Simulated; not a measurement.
# GaN (honeycomb bilayer): band edges against the vacuum level

Wanted: ionisation potential and electron affinity of GaN (honeycomb bilayer) from density functionals and G0W0.

Calculated with an electronic-structure code; density functionals and G0W0, plane waves, PAW, Coulomb interaction cut off across the vacuum.

## 1. Starting point

The cell holds 4 atoms: 2 Ga and 2 N. Its edges and angles: a = 3.211 Å, b = 3.211 Å, c = 29.400 Å, α = 90.0°, β = 90.0°, γ = 120.0°. Regions: layer 1 (GaN-hc), 2 atoms (1 Ga and 1 N); layer 2 (GaN-hc), 2 atoms (1 Ga and 1 N). Vacuum lies along c.

The structure was relaxed with PBE-D3(BJ). The runs that relaxed it are not among those shown. The Coulomb interaction is cut off across the vacuum.

## 2. PBE, 9×9×1 mesh

Levels along a band path, at the cheap level, show where the edges lie and whether the meshes to come will hold them.

This step: DFT, PBE, plane waves, PAW; PAW set soft_1.

Input file input.yaml:

```yaml
crystal:
  lattice:
    - [3.2113904918, 0.0, 0.0]
    - [-1.6056952459, 2.7811457474, 0.0]
    - [0.0, 0.0, 29.4]
  atoms:
    - { symbol: Ga, position: [0.3333333333, 0.6666666667, 0.4485857969] }
    - { symbol: "N", position: [0.6666666667, 0.3333333333, 0.4473506236] }
    - { symbol: Ga, position: [0.0, 0.0, 0.5521986251] }
    - { symbol: "N", position: [0.3333333333, 0.6666666667, 0.5526493764] }
  periodic: [true, true, false]
kpoints:
  mp_grid: { grid: [9, 9, 1] }
  band_path:
    path:
      - [0, 0, 0]
      - [0.5, 0, 0]
      - [0.3333333333333, 0.3333333333333, 0]
      - [0, 0, 0]
    npoints: 10
hamiltonian:
  xc: pbe
  pseudopotentials: { kind: paw, paw: { folder: soft_1 } }
scf:
  occupations: { method: fermi_dirac, width: 0.02 }
  n_extra_bands: 5
output:
  eigenvalues: true
  write_density: true
  write_potential: true
  elf: true
  volumetric_format: npy
```

Started as:

```
dft run input.yaml --threads 4 --pin off --max-ram 17510MiB --backend cpu --events-out ev --progress --plain --runs-dir out
```

Numbers of over 12 decimals in the logs are rounded to 6 here.

The program printed:

```text
scf.n_extra_bands = 5 over 18 filled bands (N_el = 36.0): the run solves 23 bands
Engine: dft, aarch64-unknown-linux-gnu
Pseudopotentials: kind: paw
Pseudopotential: Ga, paw, valence charge 13, recommended cutoff 420 eV (normal), soft_1/Ga.paw
Pseudopotential: N, paw, valence charge 5, recommended cutoff 420 eV (normal), soft_1/N.paw
Functional definition: PBE
  parameter kappa = 0.804
  parameter beta = 0.066725
  exchange = pbe_x(kappa = kappa, mu = beta*pi^2/3)
  correlation = pbe_c(beta = beta)
Crystal: 4 atoms, lattice volume = 262.582 Å³
Basis set: ecut = 420 eV, 5223 PW (Γ)
Bands: 23, of which v1, the nominal top of the filled ones, is band 18 counted from 1 (17 counted from 0)
Symmetry: 6 space group operations
Space group: P3m1 (ITA 156), of the structure as read, at distance tolerance 6.4e-5 Å
k-points: 12 of 81 (time reversal used)
Non-local potential: Ga, projectors of the file, l = 0: 2, l = 1: 2, l = 2: 3, l = 3: 1
Non-local potential: N, projectors of the file, l = 0: 2, l = 1: 2, l = 2: 1
PAW form: soft (Blöchl's): semilocal exchange-correlation on the pseudo side does not see the compensation charge
PAW one-centre angular grid: Ga, 590 points (default); XC on 64 Gauss nodes
PAW one-centre angular grid: N, 110 points (default); XC on 64 Gauss nodes
Initial density: superposition of atomic densities (neutral atoms: chi_scale 0, normalization atom)
Initial wavefunctions: pseudopotential atomic-orbital guess
Functional: x = pbe(κ = 0.804, μ = 0.219515), c = pbe(β = 0.066725)
SCF iter   1: F=—  HF=-8339.604780 eV  |F-HF|=—  |Δ(HF+E_count)|=         —  Δρ=7.51e-2  dr2=1.86e1  ethr=3.10e-3  ⟨swp⟩=10.8  Hψ=1835  notcnv=0
preconditioner: auto → Resta (q_TF=auto, 1.959 Å⁻¹)  ε∞=1.8  [insulator: Δε(μ)=3.787 eV  Ē_g=15.734 eV  σ=0.020 eV  W_gap=1.00  n_scr=18 (ndim 8)  ℏωp=13.7 eV  f_vac=0.742  D(μ)=0.00/eV (n_scr^D=0)  ε∞_Penn≈1.8  vacuum switching on, ρ_ref=1.8e-2 e/Å³]
SCF iter   2: F=—  HF=-8335.071002 eV  |F-HF|=—  |Δ(HF+E_count)|=    4.53e0  Δρ=3.85e-2  dr2=2.45e0  ethr=3.10e-3  ⟨swp⟩=4.5  Hψ=805  notcnv=0  defer=12
SCF iter   3: F=—  HF=-8334.471910 eV  |F-HF|=—  |Δ(HF+E_count)|=   5.99e-1  Δρ=1.19e-2  dr2=2.18e-1  ethr=3.10e-3  ⟨swp⟩=3.9  Hψ=718  notcnv=0  defer=12
SCF iter   4: F=—  HF=-8334.472234 eV  |F-HF|=—  |Δ(HF+E_count)|=   3.24e-4  Δρ=3.87e-3  dr2=2.17e-2  ethr=6.05e-4  ⟨swp⟩=4.7  Hψ=624  notcnv=0  defer=12
SCF iter   5: F=—  HF=-8334.451814 eV  |F-HF|=—  |Δ(HF+E_count)|=   2.04e-2  Δρ=8.89e-4  dr2=1.61e-3  ethr=6.03e-5  ⟨swp⟩=3.0  Hψ=689  notcnv=0  defer=12
SCF iter   6: F=—  HF=-8334.451524 eV  |F-HF|=—  |Δ(HF+E_count)|=   2.90e-4  Δρ=3.05e-4  dr2=4.95e-4  ethr=4.46e-6  ⟨swp⟩=3.8  Hψ=605  notcnv=0  defer=12
SCF iter   7: F=—  HF=-8334.451462 eV  |F-HF|=—  |Δ(HF+E_count)|=   6.22e-5  Δρ=1.37e-4  dr2=7.49e-5  ethr=1.37e-6  ⟨swp⟩=3.0  Hψ=421  notcnv=0  defer=12
SCF iter   8: F=—  HF=-8334.451403 eV  |F-HF|=—  |Δ(HF+E_count)|=   5.96e-5  Δρ=4.33e-5  dr2=5.59e-6  ethr=2.08e-7  ⟨swp⟩=2.8  Hψ=476  notcnv=0  defer=12
SCF iter   9: F=—  HF=-8334.451405 eV  |F-HF|=—  |Δ(HF+E_count)|=   2.71e-6  Δρ=2.65e-5  dr2=2.40e-6  ethr=1.55e-8  ⟨swp⟩=2.6  Hψ=442  notcnv=0  defer=12
SCF iter  10: F=—  HF=-8334.451405 eV  |F-HF|=—  |Δ(HF+E_count)|=   1.45e-7  Δρ=5.37e-6  dr2=1.11e-7  ethr=6.67e-9  ⟨swp⟩=3.1  Hψ=508  notcnv=0  defer=12
SCF iter  11: F=-8334.451405 eV  HF=-8334.451405 eV  |F-HF|=2.06e-8  |Δ(HF+E_count)|=   2.17e-8  Δρ=2.32e-6  dr2=2.41e-8  ethr=2.78e-10  ⟨swp⟩=14.1  Hψ=1485  notcnv=0
SCF 1 converged in 11 iterations: F = -8334.451405 eV  dr2 = 2.41e-8
[...]
NSCF: frozen V_eff on 31 k-points
WARN: The output density's exchange-correlation potential varies sharply where the density is thin. Do not read a vacuum level from v_tot or v_xc, or from such a field of the output density. On a cell that repeats whose density bears no net charge and no dipole along the vacuum's axis use v_es (v_loc + v_h of the components); under efield.dipole_correction with no amplitude use v_es + v_field, which holds any externa [...]
SCF converged after 11 iterations
Free energy (F): -8334.451405 eV
Harris-Foulkes:  -8334.451405 eV  (|F-HF|=2.06e-8)
Internal energy: -8334.451405 eV  (E = F + TS)
E sigma→0 (E₀):  -8334.451405 eV
Fermi energy:    -4.332996 eV
--- Per-component energies (eV) ---
  E_band       = -542.573216
  E_kinetic    = 477.405701
  E_local      = -75916.343403  (includes V_loc(G=0)·N_el)
  E_nonlocal   = -111.685337
  E_hartree    = 38065.995350
  E_xc         = -242.874735
  E_vxc        = -259.152944  (∫ρ·V_xc dr)
  E_paw        = -4245.004309  (= ΣΔE_a)
  E_vpaw       = -864.784762  (= ΣTr[D̂ρ^β])
  E_aug_tail   = 0.001305  (compensation charges beyond the density's cutoff)
  E_ewald      = 33638.054023
  E_smearing   = -0.000000  (= −TS)
  E_closure    = 0.000000  (closes the sum)
  Σ components = -8334.451405   (vs F -8334.451405, Δ=0.00e0)
--- Band table (eV; the first three rows and the last of 12) ---
  k-point 0: bands = [... 14 lower, -5.9625, -5.9625, -5.4308, -5.4308, -3.4970, -2.1163 (-2.1163°), -0.6215 (-0.6328°), -0.0180, ... 1 higher]
  k-point 1: bands = [... 14 lower, -6.7155, -6.3465, -6.2098, -5.6737, -2.7200, -1.5085 (-1.5085°), -0.3470 (-0.3594°), 0.2357, ... 1 higher]
  k-point 2: bands = [... 14 lower, -7.8537, -6.7818, -6.3013, -6.2369, -1.6443, -0.7318 (-0.7318°), 0.1840 (0.1817°), 0.8065, ... 1 higher]
  k-point 11: bands = [... 14 lower, -9.9094, -9.4017, -5.8106, -5.1844, -0.8383, 0.1560, 1.5832, 2.3877, ... 1 higher]
  ° read free of the cell's end (the report's vacuum.weakly_bound_levels)
```

Elapsed: 8.1 s, on 4 threads of Arm Neoverse N1, shared host; peak memory 0.5 GiB.

Reading the cycles: dr2 is the Hartree energy of the density residual (eV), the measure of convergence; HF is the Harris–Foulkes estimate of the energy, which meets the free energy F at convergence.

Numbers from this step:

```yaml
filled_bands: 18
gap: 1.687 eV
valence_top_at: K
conduction_bottom_at: Γ
least_direct_gap: 1.934 eV
cell_height: 29.4 Å
thickness_between_outer_atoms: 3.096 Å
ionisation_potential_top_face: 4.878 eV
electron_affinity_top_face: 3.191 eV
```

The gap is indirect, with the least direct gap 0.25 eV higher.

Table of planar mean of the electrostatic potential energy by height above the sheet's middle:

```tsv
height above the sheet's middle (Å)	planar mean of the electrostatic potential energy (eV)
-8	0.306
-7	0.306
-6	0.306
-5	0.304
-4	0.266
-3	-0.394
-2	-8.10
-1	-7.22
0	-1.32
1	-7.74
2	-8.53
3	-1.06
4	-0.351
5	-0.309
6	-0.307
7	-0.306
8	-0.306
```

## 3. HSE06, 6×6×1 mesh

HSE06 mixes in a quarter of exact exchange at short range. Exchange couples all pairs of k points, which makes a full band path dear, so levels are read on the mesh and at chosen points.

This step: DFT, HSE06, plane waves, PAW; PAW set soft_1.

input.yaml, the sections that differ from step 2:

```yaml
kpoints:
  mp_grid: { grid: [6, 6, 1] }
  band_path:
    path: [[0.0, 0.0, 0.0], [0.5, 0.0, 0.0], [0.3333333333, 0.3333333333, 0.0]]
    npoints: 1
hamiltonian:
  xc: hse06
  pseudopotentials: { kind: paw, paw: { folder: soft_1 } }
scf:
  occupations: { method: fixed }
  n_extra_bands: 5
# crystal, output: as in step 2
```

The program printed:

```text
[...]
davidson cushion auto → on  (no smearing: the cushion is to keep the highest requested band from converging to the state above it; pin scf.eigensolver.cushion to override)
Crystal: 4 atoms, lattice volume = 262.582 Å³
Basis set: ecut = 420 eV, 5223 PW (Γ)
Bands: 23, of which v1, the nominal top of the filled ones, is band 18 counted from 1 (17 counted from 0)
[... 1 set-up line left out ...]
[...]
k-points: 7 of 36 (time reversal used)
[...]
iter 1 solved again at ethr=5.19e-2 eV; its pass at ethr=1.00e-1 eV (dr2=1.87e1 eV) is discarded
[...]
SCF iter   7: F=-8334.452239 eV  HF=-8334.452321 eV  |F-HF|=8.24e-5  |Δ(HF+E_count)|=   7.18e-4  Δρ=3.59e-4  dr2=2.19e-4  ethr=5.72e-6  ⟨swp⟩=4.3  Hψ=426  notcnv=0
SCF 1 stopped early in 7 iterations: F = -8334.452239 eV  dr2 = 2.19e-4
[...]
NSCF: frozen V_eff on 3 k-points
[...]
hybrid SCF converged: 2 outer / 11 inner (+7 warm-up), last move |dexx| = 1.63e-6 eV, tail = 8.29e-8 eV
Stability not checked: this state was not tested for a lower state beside it, because the functional holds exact exchange (a hybrid, or Hartree-Fock), whose exchange loop this test does not read (fock_operator; see scf.lower_state_search)
Free energy (F): -8335.237304 eV
Frozen-core exchange: fock
[...]
Internal energy: -8335.237304 eV  (E = F + TS)
E sigma→0 (E₀):  -8335.237304 eV
Fermi energy:    -5.903804 eV
[...]
--- Band table (eV; the first three rows and the last of 7) ---
  k-point 0: bands = [... 14 lower, -6.6489, -6.6489, -6.0932, -6.0932, -2.9631, -1.4799, -0.4237, 0.1977, ... 1 higher]
  k-point 1: bands = [... 14 lower, -8.0073, -7.2705, -7.1930, -6.6271, -1.6524, -0.5613, 0.2371, 0.7813, ... 1 higher]
  k-point 2: bands = [... 14 lower, -8.1358, -8.0312, -7.5568, -6.4934, -0.2813, -0.0537, 0.8392, 1.7211, ... 1 higher]
  k-point 6: bands = [... 14 lower, -10.8611, -10.3321, -6.5297, -5.9038, -0.2453, 0.8156, 2.4893, 3.3989, ... 1 higher]
  the weakly bound empty levels are not read free of the cell's end (exact_exchange)
```

Wall time 84 s (4 threads); peak memory 2.9 GiB.

This step gave:

* gap: 2.941 eV
* valence top at: K
* conduction bottom at: Γ
* least direct gap: 3.130 eV
* cell height: 29.4 Å
* thickness between outer atoms: 3.096 Å
* ionisation potential (top face): 5.580 eV
* electron affinity (top face): 2.639 eV
* exact-exchange fraction: 0.25

The gap stands +1.25 eV against PBE.

## 4. G0W0@PBE, 174 bands, 6×6×1 mesh

G0W0 replaces the xc potential by the self-energy, built once from these orbitals. Only a window of levels is corrected, while the sums run over the empty bands that the input names. This step takes PAW set soft_1 files.

This step: G0W0 on PBE, plane waves, PAW; PAW set soft_1.

Input file input.yaml:

```yaml
crystal:
  lattice:
    - [3.2113904918, 0.0, 0.0]
    - [-1.6056952459, 2.7811457474, 0.0]
    - [0.0, 0.0, 29.4]
  atoms:
    - { symbol: Ga, position: [0.3333333333, 0.6666666667, 0.4485857969] }
    - { symbol: "N", position: [0.6666666667, 0.3333333333, 0.4473506236] }
    - { symbol: Ga, position: [0.0, 0.0, 0.5521986251] }
    - { symbol: "N", position: [0.3333333333, 0.6666666667, 0.5526493764] }
  periodic: [true, true, false]
kpoints:
  mp_grid: { grid: [6, 6, 1] }
hamiltonian:
  xc: pbe
  pseudopotentials: { kind: paw, paw: { folder: soft_1 } }
scf:
  occupations: { method: fixed }
gw:
  n_empty_bands: 156
  ecut_chi: 41
  qp_bands: [v2, c2]
  qp_kpoints: band_edges
  screening: { model: contour_deformation }
```

The program printed:

```text
[...]
Crystal: 4 atoms, lattice volume = 262.582 Å³
Basis set: ecut = 420 eV, 5223 PW (Γ)
Bands: 22, of which v1, the nominal top of the filled ones, is band 18 counted from 1 (17 counted from 0)
[... 1 set-up line left out ...]
[...]
k-points: 7 of 36 (time reversal used)
[...]
1    20     -1.0728    -8.2531    -2.8812   -12.2311  0.7892     0.0632     0.0240  root
[...]
6    17     -5.8066   -20.9009     3.3899   -17.0007  0.7349    -6.3246    -6.3168  root
     6    18     -5.1793   -21.1118     3.4912   -17.1046  0.7333    -5.7034    -5.6952  root
     6    19     -0.8368    -5.9182    -3.6123   -10.4070  0.7846     0.0644     0.0396  root
     6    20      0.1584    -6.2166    -3.6319   -10.8406  0.7822     1.1848     1.1505  root
[key lines of the parts left out:]
SCF converged after 10 iterations
Free energy (F): -8334.444305 eV
Fermi energy:    -5.179288 eV
```

The job ended after 51 s (4 threads; peak memory 1.3 GiB; 3.1 min of CPU time).

Numbers from this step:

```yaml
bands_summed: 174
plane_waves_in_the_screening_matrix: 169
g0w0_gap_on_the_mesh: 3.113 eV
k_of_the_valence_top: 0.3333, 0.3333, 0
k_of_the_conduction_bottom: 0, 0, 0
starting_gap_on_the_mesh: 1.685 eV
least_direct_g0w0_gap_on_the_computed_points: 3.317 eV
```

The gap on the mesh goes from 1.69 eV to 3.11 eV, a correction of +1.43 eV. Between the two edge states, bare exchange in place of the xc potential would open the gap by 7.84 eV, and correlation takes back 6.42 eV.

## 5. G0W0@PBE, 405 bands, 6×6×1 mesh

Another rung: the empty bands reach about as high as the screening cutoff, so the two stay in balance.

Changes to input.yaml since step 4:

```diff
@@ -18,5 +18,6 @@
   occupations: { method: fixed }
+  convergence: { dr2_threshold: 1.0e-10 }
 gw:
-  n_empty_bands: 156
-  ecut_chi: 41
+  n_empty_bands: 387
+  ecut_chi: 75.0
   qp_bands: [v2, c2]
```

The program printed:

```text
[...]
Crystal: 4 atoms, lattice volume = 262.582 Å³
Basis set: ecut = 420 eV, 5223 PW (Γ)
Bands: 22, of which v1, the nominal top of the filled ones, is band 18 counted from 1 (17 counted from 0)
[... 1 set-up line left out ...]
[...]
k-points: 7 of 36 (time reversal used)
[...]
1    20     -1.0726    -8.2528    -3.0162   -12.2306  0.7865    -0.0860    -0.1110  root
[...]
6    17     -5.8062   -20.9010     3.2017   -17.0007  0.7288    -6.5198    -6.5047  root
     6    18     -5.1791   -21.1117     3.3056   -17.1046  0.7269    -5.8964    -5.8806  root
     6    19     -0.8364    -5.9182    -3.8126   -10.4070  0.7844    -0.1470    -0.1603  root
     6    20      0.1584    -6.2166    -3.8579   -10.8404  0.7809     0.9424     0.9244  root
[key lines of the parts left out:]
SCF converged after 13 iterations
Free energy (F): -8334.444305 eV
Fermi energy:    -5.179098 eV
```

Elapsed: 4.4 min, on 4 threads; peak memory 3.2 GiB.

This step gave:

| Item | Value |
| --- | --- |
| bands summed | 405 |
| plane waves in the screening matrix | 365 |
| G0W0 gap on the mesh | 3.242 eV |
| k of the valence top | 0.3333, 0.3333, 0 |
| k of the conduction bottom | 0, 0, 0 |
| starting gap on the mesh | 1.686 eV |
| least direct G0W0 gap on the computed points | 3.500 eV |

Against the run with 6×6×1 mesh, 156 empty bands, screening to 41 eV, PAW set soft_1 files, the gap moves by +0.13 eV.

## 6. Edges on one scale

Energies in eV below the vacuum level of the top face. Times are wall times on 4 threads of Arm Neoverse N1, shared host, good to a factor of about two.

```tsv
level	mesh	ionisation potential	electron affinity	difference	time
PBE	9×9×1	4.88	3.19	1.69	8.1 s
HSE06	6×6×1	5.58	2.64	2.94	84 s
G0W0@PBE, 174 bands	6×6×1	5.39	2.28	3.11	51 s
G0W0@PBE, 405 bands	6×6×1	5.57	2.33	3.24	4.4 min
```

## 7. Results

- PBE: IP 4.88 eV, EA 3.19 eV
- HSE06: IP 5.58 eV, EA 2.64 eV
- G0W0@PBE, 405 bands (short of the band limit): IP 5.57 eV, EA 2.33 eV
- estimated G0W0 limit: IP 5.71 eV, EA 2.38 eV
- known limits: not at the basis limit; coarse mesh for a sheet; no spin-orbit coupling

What this shows: From 174 to 405 bands the ionisation potential grows by +0.19 eV while the gap changes by +0.13 eV. A line in one over the bands estimates limits of 5.71 eV and 2.38 eV. Against PBE, G0W0 at that limit moves the valence edge by −0.84 eV and the conduction edge by +0.82 eV. The sheet has a dipole: the vacuum levels of its two faces differ (by 0.61 eV in one of the runs), so the bottom face's values shift. Absolute G0W0 levels, the valence edge above all, usually converge more slowly with bands than the gap, and all values hold for this one mesh. The mesh in the plane is coarse for a sheet; gap and any exciton binding can still move on denser ones. The many-body steps are scalar-relativistic: spin-orbit coupling is not in them.

[Paths, hosts, dates, memory and timing lines, banners, echoed tables and standing remarks are left out of the program output.]

[Logs are printed without paths, hosts, clocks, repeated set-up lines and the standing remarks that a program may print on its own settings, such as how far it seeks lower states.]

[Runs of the session that timed out or met a known fault of the program may be left out.]

[Cells called generated may have been cut or substituted from an entry of the Crystallography Open Database or the Materials Project.]

[Hosts, paths, dates, database ids (printed as entryN), source tags and the programs' standing remarks are cut or masked in the printed files.]
